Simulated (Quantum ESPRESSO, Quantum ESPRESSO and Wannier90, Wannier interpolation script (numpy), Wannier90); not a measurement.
**2H CrFI monolayer: anomalous Hall and Nernst conductivities from Wannier functions**

How large a transverse current does the Berry curvature of 2H CrFI monolayer drive, and how does it follow the filling?

Method: PBE with U = 1.75 eV on Cr, plane waves, spinors with spin–orbit coupling; Wannier interpolation, in Quantum ESPRESSO and Wannier90.

Most raw output is cut from this account.

## 1. The starting structure

The cell holds 3 atoms: 1 Cr, 1 F and 1 I. Its edges and angles: a = 3.019 Å, b = 3.019 Å, c = 15.990 Å, α = 90.0°, β = 90.0°, γ = 120.0°. own sheet built from covalent radii, 13 A of vacuum; start for a relaxation. Vacuum lies along c.

 

## 2. Coarse relaxation

The built sheet is only a guess, so atoms and in-plane cell are relaxed first, cheaply: no spin–orbit coupling and a coarse mesh. The height of the cell is held.

Contents of relax.in:

```
&control
  calculation = 'vc-relax', prefix = 'w', outdir = './tmp', pseudo_dir = './pseudo', forc_conv_thr = 2e-03, etot_conv_thr = 1e-5, nstep = 45
/
&system
  ibrav = 0, nat = 3, ntyp = 3
  ecutwfc = 85
  occupations = 'smearing', smearing = 'fd', degauss = 0.003675
  nspin = 2
  starting_magnetization(1) = 0.321
/
&electrons
  conv_thr = 1e-09, mixing_beta = 0.4, electron_maxstep = 100
/
&ions
/
&cell
  cell_dofree = '2Dxy', press_conv_thr = 2.0
/
CELL_PARAMETERS angstrom
 3.0193800000 0.0000000000 0.0000000000
 -1.5096900000 2.6148600000 0.0000000000
 0.0000000000 0.0000000000 15.9900000000
ATOMIC_SPECIES
 Cr 1.0 Cr.upf
 F 1.0 F.upf
 I 1.0 I.upf
ATOMIC_POSITIONS crystal
 Cr 0.0000000000 0.0000000000 0.5249999300
 F 0.3333333300 0.6666666700 0.5809365900
 I 0.3333333300 0.6666666700 0.3940634800
K_POINTS automatic
 6 6 1 0 0 0
HUBBARD ortho-atomic
 U Cr-3d 1.75
```

Command:

```console
$ OMP_NUM_THREADS=1 mpirun -n 4 pw.x -nk 4 -in relax.in > relax.out
```

Wall time 4.2 min (4 MPI ranks of Arm Neoverse V2, shared host); 17 min of CPU time.

Over 14 geometries the lattice constant goes from 3.019 to 3.434 Å and the thickness between the outer atoms from 2.99 to 3.10 Å; the total force ends at 0.0032 eV/Å.

## 3. Relaxation

A finer mesh and a tighter force limit carry the relaxation on; a new start also renews the basis for the changed cell.

Contents of relax.in:

```
&control
  calculation = 'vc-relax', prefix = 'w', outdir = './tmp', pseudo_dir = './pseudo', forc_conv_thr = 4e-04, etot_conv_thr = 1e-5, nstep = 45
/
&system
  ibrav = 0, nat = 3, ntyp = 3
  ecutwfc = 85
  occupations = 'smearing', smearing = 'fd', degauss = 0.003675
  nspin = 2
  starting_magnetization(1) = 0.321
/
&electrons
  conv_thr = 1e-09, mixing_beta = 0.4, electron_maxstep = 100
/
&ions
/
&cell
  cell_dofree = '2Dxy', press_conv_thr = 0.5
/
CELL_PARAMETERS angstrom
 3.4343367758 0.0000000000 0.0000000000
 -1.7171683879 2.9742228930 0.0000000000
 0.0000000000 0.0000000000 15.9900000000
ATOMIC_SPECIES
 Cr 1.0 Cr.upf
 F 1.0 F.upf
 I 1.0 I.upf
ATOMIC_POSITIONS crystal
 Cr 0.0000000000 0.0000000000 0.5226021544
 F 0.3333333333 0.6666666667 0.5854854309
 I 0.3333333333 0.6666666667 0.3919124147
K_POINTS automatic
 8 8 1 0 0 0
HUBBARD ortho-atomic
 U Cr-3d 1.75
```

The job ended after 5 min (4 MPI ranks; 20 min of CPU time).

Over 13 geometries the lattice constant goes from 3.434 to 3.587 Å and the thickness between the outer atoms from 3.10 to 3.00 Å; the total force ends at 0.0084 eV/Å.

## 4. The state with spin–orbit coupling

Anomalous and spin Hall currents need spin–orbit coupling here, so the states are spinors from the start. The run fixes the density and the energy scale for the windows of the Wannier step. With the coupling on, the direction of the moments lowers the symmetry and decides which components may be finite.

Starting order: parallel moments, majority spin along (0.00, 0.00, 1.00).

Contents of scf.in:

```
&control
  calculation = 'scf', prefix = 'w', outdir = './tmp', pseudo_dir = './pseudo'
/
&system
  ibrav = 0, nat = 3, ntyp = 3
  ecutwfc = 80
  occupations = 'smearing', smearing = 'fd', degauss = 0.003675
  nbnd = 39
  noncolin = .true., lspinorb = .true.
  starting_magnetization(1) = 0.321, angle1(1) = 0.0000, angle2(1) = 0.0000
/
&electrons
  conv_thr = 1e-09, mixing_beta = 0.2, mixing_mode = 'plain', electron_maxstep = 100
/
CELL_PARAMETERS angstrom
 3.58679183 0.00000000 0.00000000
 -1.79339592 3.10625284 0.00000000
 0.00000000 0.00000000 15.99000000
ATOMIC_SPECIES
 Cr 1.0 Cr.upf
 F 1.0 F.upf
 I 1.0 I.upf
ATOMIC_POSITIONS crystal
 Cr -0.00000000 -0.00000000 0.52177623
 F 0.33333333 0.66666667 0.58282888
 I 0.33333333 0.66666667 0.39539489
K_POINTS automatic
 5 5 1 0 0 0
HUBBARD ortho-atomic
 U Cr-3d 1.75
```

Command:

```console
$ OMP_NUM_THREADS=1 mpirun -n 4 pw.x -nk 4 -in scf.in > scf.out
```

Elapsed: 77 s, on 4 MPI ranks; 5.1 min of CPU time.

This step gave:

- Fermi energy: -0.807 eV
- magnetization: 0, 0, 4.04 μB
- absolute magnetization: 4.62 μB

Spin moment in the sphere by atom:

| atom | x (μB) | y (μB) | z (μB) | size |
| --- | --- | --- | --- | --- |
| Cr1 | 0.00 | 0.00 | 3.56 | 3.56 |
| F2 | 0.00 | 0.00 | 0.03 | 0.03 |
| I3 | 0.00 | 0.00 | -0.23 | 0.23 |

The run ends ferromagnetic, in the typed pattern.

## 5. Reference path

A path that lies mostly off the mesh serves as the test of the interpolation.

Contents of bands.in:

```
&control
  calculation = 'bands', prefix = 'w', outdir = './tmp', pseudo_dir = './pseudo', verbosity = 'low'
/
&system
  ibrav = 0, nat = 3, ntyp = 3
  ecutwfc = 80
  occupations = 'smearing', smearing = 'fd', degauss = 0.003675
  nbnd = 39
  noncolin = .true., lspinorb = .true.
  starting_magnetization(1) = 0.321, angle1(1) = 0.0000, angle2(1) = 0.0000
/
&electrons
  conv_thr = 1e-09, mixing_beta = 0.2, mixing_mode = 'plain', electron_maxstep = 100, diago_full_acc = .true.
/
CELL_PARAMETERS angstrom
 3.58679183 0.00000000 0.00000000
 -1.79339592 3.10625284 0.00000000
 0.00000000 0.00000000 15.99000000
ATOMIC_SPECIES
 Cr 1.0 Cr.upf
 F 1.0 F.upf
 I 1.0 I.upf
ATOMIC_POSITIONS crystal
 Cr -0.00000000 -0.00000000 0.52177623
 F 0.33333333 0.66666667 0.58282888
 I 0.33333333 0.66666667 0.39539489
K_POINTS crystal_b
4
 0.00000000 0.00000000 0.00000000 10
 0.50000000 -0.00000000 0.00000000 10
 0.33333333 0.33333333 0.00000000 10
 0.00000000 0.00000000 0.00000000 10
HUBBARD ortho-atomic
 U Cr-3d 1.75
```

Command:

```console
$ OMP_NUM_THREADS=1 mpirun -n 4 pw.x -nk 4 -in bands.in > bands.out
```

Elapsed: 1.9 min, on 4 MPI ranks.

## 6. Non-self-consistent run

This interface needs every point of a uniform mesh, without symmetry, and many empty states for the outer window.

Contents of nscf.in:

```
&control
  calculation = 'nscf', prefix = 'w', outdir = './tmp', pseudo_dir = './pseudo', verbosity = 'low'
/
&system
  ibrav = 0, nat = 3, ntyp = 3
  ecutwfc = 80
  occupations = 'smearing', smearing = 'fd', degauss = 0.003675
  nbnd = 102
  noncolin = .true., lspinorb = .true.
  starting_magnetization(1) = 0.321, angle1(1) = 0.0000, angle2(1) = 0.0000
  nosym = .true., noinv = .true.
/
&electrons
  conv_thr = 1e-09, mixing_beta = 0.2, mixing_mode = 'plain', electron_maxstep = 100, diago_full_acc = .true.
/
CELL_PARAMETERS angstrom
 3.58679183 0.00000000 0.00000000
 -1.79339592 3.10625284 0.00000000
 0.00000000 0.00000000 15.99000000
ATOMIC_SPECIES
 Cr 1.0 Cr.upf
 F 1.0 F.upf
 I 1.0 I.upf
ATOMIC_POSITIONS crystal
 Cr -0.00000000 -0.00000000 0.52177623
 F 0.33333333 0.66666667 0.58282888
 I 0.33333333 0.66666667 0.39539489
K_POINTS crystal
25
 0.0000000000 0.0000000000 0.0000000000 0.04000000
 0.0000000000 0.2000000000 0.0000000000 0.04000000
 0.0000000000 0.4000000000 0.0000000000 0.04000000
 ... (the rest of the uniform mesh)
HUBBARD ortho-atomic
 U Cr-3d 1.75
```

Command:

```console
$ OMP_NUM_THREADS=1 mpirun -n 4 pw.x -nk 4 -in nscf.in > nscf.out
```

Elapsed: 7.3 min, on 4 MPI ranks.

## 7. Overlaps, projections and spin matrices

Overlaps between neighbouring points give spreads and the position operator; the spin matrices serve the spin current.

Contents of pw2wan.in:

```
&inputpp
  outdir = './tmp', prefix = 'w', seedname = 'w'
  write_mmn = .true., write_amn = .true., write_spn = .true., spn_formatted = .true.
/
```

Command:

```console
$ OMP_NUM_THREADS=1 mpirun -n 4 pw2wannier90.x -in pw2wan.in > pw2wannier90.out
```

Elapsed: 50 s, on 4 MPI ranks; 3.3 min of CPU time.

## 8. Wannier90

The subspace is chosen for smoothness across the zone with the frozen states kept; with no localisation steps the functions are the projections of the trial orbitals on that subspace.

Contents of w.win:

```
num_wann = 28
num_bands = 94
exclude_bands = 1-8
dis_win_max = 19.81
dis_froz_max = 2.19
dis_num_iter = 100
dis_conv_tol = 1e-7
dis_mix_ratio = 0.8
num_iter = 0
conv_tol = 1e-6
conv_window = 4
num_print_cycles = 50
guiding_centres = true
spinors = true
spn_formatted = true
write_u_matrices = true
begin projections
f=-0.000000,-0.000000,0.521776:s;d
f=0.333333,0.666667,0.582829:s;p
f=0.333333,0.666667,0.395395:s;p
end projections
begin unit_cell_cart
ang
 3.58679183 0.00000000 0.00000000
 -1.79339592 3.10625284 0.00000000
 0.00000000 0.00000000 15.99000000
end unit_cell_cart
begin atoms_frac
Cr -0.00000000 -0.00000000 0.52177623
F 0.33333333 0.66666667 0.58282888
I 0.33333333 0.66666667 0.39539489
end atoms_frac
mp_grid = 5 5 1
begin kpoints
 0.0000000000 0.0000000000 0.0000000000
 0.0000000000 0.2000000000 0.0000000000
 0.0000000000 0.4000000000 0.0000000000
 ... (the rest of the uniform mesh)
end kpoints
```

Command:

```console
$ OMP_NUM_THREADS=1 mpirun -n 4 wannier90.x w > wannier90.out
```

Wannier90's subspace iteration was stopped at its cap, which is common practice; the check of the interpolation is the first test of the model.

This step gave:

| Item | Value |
| --- | --- |
| gauge-invariant spread | 24.63 Å² |
| diagonal spread | 0.09667 Å² |
| off-diagonal spread | 9.232 Å² |
| total spread | 33.96 Å² |

## 9. Check of the interpolation

Before any sum the model is held against the path.

Contents of w.win:

```
(the same file with)
geninterp = true
```

Command:

```console
$ OMP_NUM_THREADS=1 postw90.x w > geninterp.out
```

Hardware: 1 MPI rank.

Wannier model against the run's bands. Electronic bands along the path, in eV, zero at the Fermi level; # counts the bands kept:

| point | #13 | #14 | #15 | #16 | #17 | #18 | #19 | #20 |
| --- | --- | --- | --- | --- | --- | --- | --- | --- |
| Γ | -0.51 | -0.48 | -0.02 | 0.22 | 0.96 | 1.78 | 2.58 | 4.30 |
| halfway | -1.12 | -0.80 | -0.65 | -0.43 | 0.36 | 3.35 | 3.49 | 4.42 |
| M | -1.67 | -1.15 | -0.91 | -0.04 | 0.32 | 2.68 | 4.47 | 4.64 |
| halfway | -1.61 | -1.27 | -0.83 | -0.05 | 0.07 | 3.13 | 4.48 | 4.65 |
| K | -1.64 | -1.34 | -0.74 | -0.27 | 0.15 | 3.40 | 4.54 | 4.66 |
| halfway | -1.60 | -0.86 | -0.70 | -0.40 | 0.15 | 3.39 | 4.19 | 4.42 |
| Γ | -0.51 | -0.48 | -0.02 | 0.22 | 0.96 | 1.78 | 2.58 | 4.30 |

The same for DFT:

| point | #13 | #14 | #15 | #16 | #17 | #18 | #19 | #20 |
| --- | --- | --- | --- | --- | --- | --- | --- | --- |
| Γ | -0.51 | -0.48 | -0.02 | 0.22 | 0.96 | 1.78 | 2.58 | 3.87 |
| M | -1.67 | -1.16 | -0.91 | -0.06 | 0.32 | 2.70 | 3.32 | 3.62 |
| K | -1.64 | -1.35 | -0.74 | -0.25 | 0.18 | 3.08 | 3.83 | 4.22 |
| Γ | -0.51 | -0.48 | -0.02 | 0.22 | 0.96 | 1.78 | 2.58 | 3.87 |

Read from the output:

* miss along the path near the Fermi energy, r.m.s.: 0.0094 eV
* miss along the path near the Fermi energy, largest: 0.0317 eV

## 10. Hall conductivity by postw90

postw90 sums the same curvature point by point at zero temperature, here on a coarse mesh as a check of size and sign.

Contents of w.win:

```
(the same file with)
berry = true
berry_task = ahc
berry_kmesh = 50 50 1
berry_curv_adpt_kmesh = 3
berry_curv_adpt_kmesh_thresh = 100
fermi_energy_min = -1.8070
fermi_energy_max = 0.1930
fermi_energy_step = 0.1
```

Command:

```console
$ OMP_NUM_THREADS=1 mpirun -n 4 postw90.x w > ahc.out
```

T = 0 K, mesh [50, 50, 1]. Table of anomalous Hall conductivity, xy by shift of the Fermi energy, zero at the Fermi energy typed for the model:

| shift of the Fermi energy (eV) | anomalous Hall conductivity, xy (e²/h) |
| --- | --- |
| -1.000 | 0.568 |
| -0.900 | 0.572 |
| -0.800 | 0.464 |
| -0.700 | 0.958 |
| -0.600 | 0.797 |
| -0.500 | 0.29 |
| -0.400 | -0.428 |
| -0.300 | -0.733 |
| -0.200 | -1.19 |
| -0.100 | -1.78 |
| 0.000 | -2.77 |
| 0.100 | -1.34 |
| 0.200 | -0.974 |
| 0.300 | -0.757 |
| 0.400 | -0.549 |
| 0.500 | -0.393 |
| 0.600 | -0.237 |
| 0.700 | -0.133 |
| 0.800 | -0.043 |
| 0.900 | -0.013 |
| 1.000 | 0 |

The scan is centred on the Fermi energy typed for the model. At zero temperature and on this coarse mesh it is a rough check: at zero shift it gives -2.772 against -2.787 from the script's dense sum, whose Fermi energy is moved by +30 meV.

## 11. Interpolation on dense meshes

The Berry curvature peaks sharply where spin–orbit coupling splits states near the Fermi energy, so the sum is repeated on finer meshes, and a temperature smooths the occupation step.

A script takes Wannier90's subspace and gauge as they are, with no iterations of its own, and reads the exact spin matrices. Pairs of states closer than 0.02 eV are damped in the spin and orbital sums (the key broadening serves the optics alone). Meshes are rounded to multiples of the Wannier mesh, and the results are averaged over the point group, which imposes its zeros and equalities. The cell holds 16.0 Å along the normal, vacuum included. Logs give S/cm of that cell; tables and results give the sheet's conductance, and components with a current or field along the normal have no meaning. The axis is that of the majority spin, which the programs print as a positive magnetization.

Contents of berry.in:

```
seed = w
model = wannier90
reduce_mesh = true
fermi_energy = -0.80696
temperature = 300
threads = 4
electrons = 20
moments = -0.000 0.000 3.556  -0.000 0.000 0.030  -0.000 0.000 -0.232
meshes = 55 55 1  110 110 1  170 170 1
outer_window = -23.9 19.81
frozen_window = -23.9 2.19
broadening = 0.05
plane = -0.5 -0.5 -0.0  1 0 0  0 1 0
plane_points = 61
node_window = 0.2
node_mesh = 14
filled_bands = 20
```

Command:

```console
$ python berry.py berry.in
```

Hardware: 4 threads.

Counting electrons on the dense mesh moves the Fermi energy by +30 meV from the typed one; the mesh and smearing of the self-consistent run and the miss of the model all enter. All sums of the script use the moved value.

The model follows the run's bands within 1.5 eV of the Fermi energy to 9.4 meV r.m.s. and 32 meV at worst, inside the 50 and 400 meV that were set as limits.

On the meshes from coarse to fine the Hall conductance at 300 K reads -2.779, -2.769 and -2.787 e²/h. The last step changes it by under 1 %, so at the Fermi energy the sum has settled for this model.

On the meshes from coarse to fine the spin Hall component z:xy at 300 K reads 1.340, 1.337 and 1.341 (hbar/e) e²/h. The last step changes it by under 1 %, so at the Fermi energy the sum has settled for this model.

Hybrid Wannier centre against k along the second vector; 7 of 20 lines; values in fraction of the first vector:

| k along the second vector | 1 | 2 | 3 | 4 | 5 | 6 | 7 |
| --- | --- | --- | --- | --- | --- | --- | --- |
| 0.000 | 0 | 0.007 | 0.092 | 0.295 | 0.298 | 0.311 | 0.325 |
| 0.033 | 0 | 0.006 | 0.087 | 0.283 | 0.295 | 0.311 | 0.318 |
| 0.083 | 0.004 | 0.084 | 0.245 | 0.293 | 0.306 | 0.312 | 0.324 |
| 0.117 | 0.002 | 0.072 | 0.226 | 0.292 | 0.295 | 0.311 | 0.324 |
| 0.167 | 0.001 | 0.01 | 0.144 | 0.249 | 0.292 | 0.311 | 0.324 |
| 0.200 | 0.001 | 0.009 | 0.14 | 0.255 | 0.292 | 0.311 | 0.324 |
| 0.233 | 0.001 | 0.011 | 0.139 | 0.261 | 0.293 | 0.311 | 0.325 |
| 0.283 | 0.001 | 0.014 | 0.142 | 0.267 | 0.294 | 0.311 | 0.326 |
| 0.317 | 0.001 | 0.015 | 0.145 | 0.27 | 0.295 | 0.311 | 0.326 |
| 0.367 | 0 | 0.017 | 0.152 | 0.272 | 0.297 | 0.31 | 0.326 |
| 0.400 | 0 | 0.016 | 0.156 | 0.271 | 0.298 | 0.31 | 0.326 |
| 0.433 | 0.003 | 0.083 | 0.247 | 0.298 | 0.31 | 0.326 | 0.329 |
| 0.483 | 0.01 | 0.188 | 0.292 | 0.299 | 0.31 | 0.326 | 0.329 |
| 0.517 | 0.007 | 0.176 | 0.288 | 0.299 | 0.31 | 0.325 | 0.329 |
| 0.567 | 0.002 | 0.126 | 0.255 | 0.283 | 0.3 | 0.309 | 0.326 |
| 0.600 | 0.001 | 0.059 | 0.205 | 0.275 | 0.299 | 0.309 | 0.326 |
| 0.633 | 0.001 | 0.037 | 0.18 | 0.27 | 0.299 | 0.309 | 0.326 |
| 0.683 | 0.001 | 0.025 | 0.15 | 0.264 | 0.298 | 0.309 | 0.326 |
| 0.717 | 0.001 | 0.02 | 0.133 | 0.259 | 0.297 | 0.309 | 0.326 |
| 0.767 | 0.002 | 0.013 | 0.111 | 0.247 | 0.296 | 0.309 | 0.325 |
| 0.800 | 0.002 | 0.01 | 0.095 | 0.235 | 0.295 | 0.309 | 0.324 |
| 0.833 | 0.001 | 0.008 | 0.073 | 0.217 | 0.295 | 0.309 | 0.324 |
| 0.883 | 0.002 | 0.023 | 0.17 | 0.296 | 0.309 | 0.317 | 0.323 |
| 0.917 | 0.001 | 0.015 | 0.138 | 0.296 | 0.308 | 0.311 | 0.324 |
| 0.967 | 0.001 | 0.009 | 0.104 | 0.297 | 0.302 | 0.311 | 0.325 |
| 1.000 | 0 | 0.007 | 0.092 | 0.295 | 0.298 | 0.311 | 0.325 |

The flow of the hybrid Wannier centres of the lowest 20 bands gives Chern number -4; the Fermi energy cuts bands, so no quantised response follows.

(Part 1 of 2 ends here.)

[Logs and program files are shortened in this print: banners, set-up blocks, solver, clock and traceback lines can be left out without a mark of their own.]

[Logs are printed without paths, hosts, clocks, repeated set-up lines and the standing remarks that a program may print on its own settings, such as how far it seeks lower states.]

[Hosts, paths, dates, database ids (printed as entryN), source tags and the programs' standing remarks are cut or masked in the printed files.]

[Where a cell is said to come from a database of computed structures, the database is the Materials Project.]

[Lattice constants of own cells that a recipe calls measured were typed without a cited source.]

[This study's Quantum ESPRESSO runs used version 7.5.]
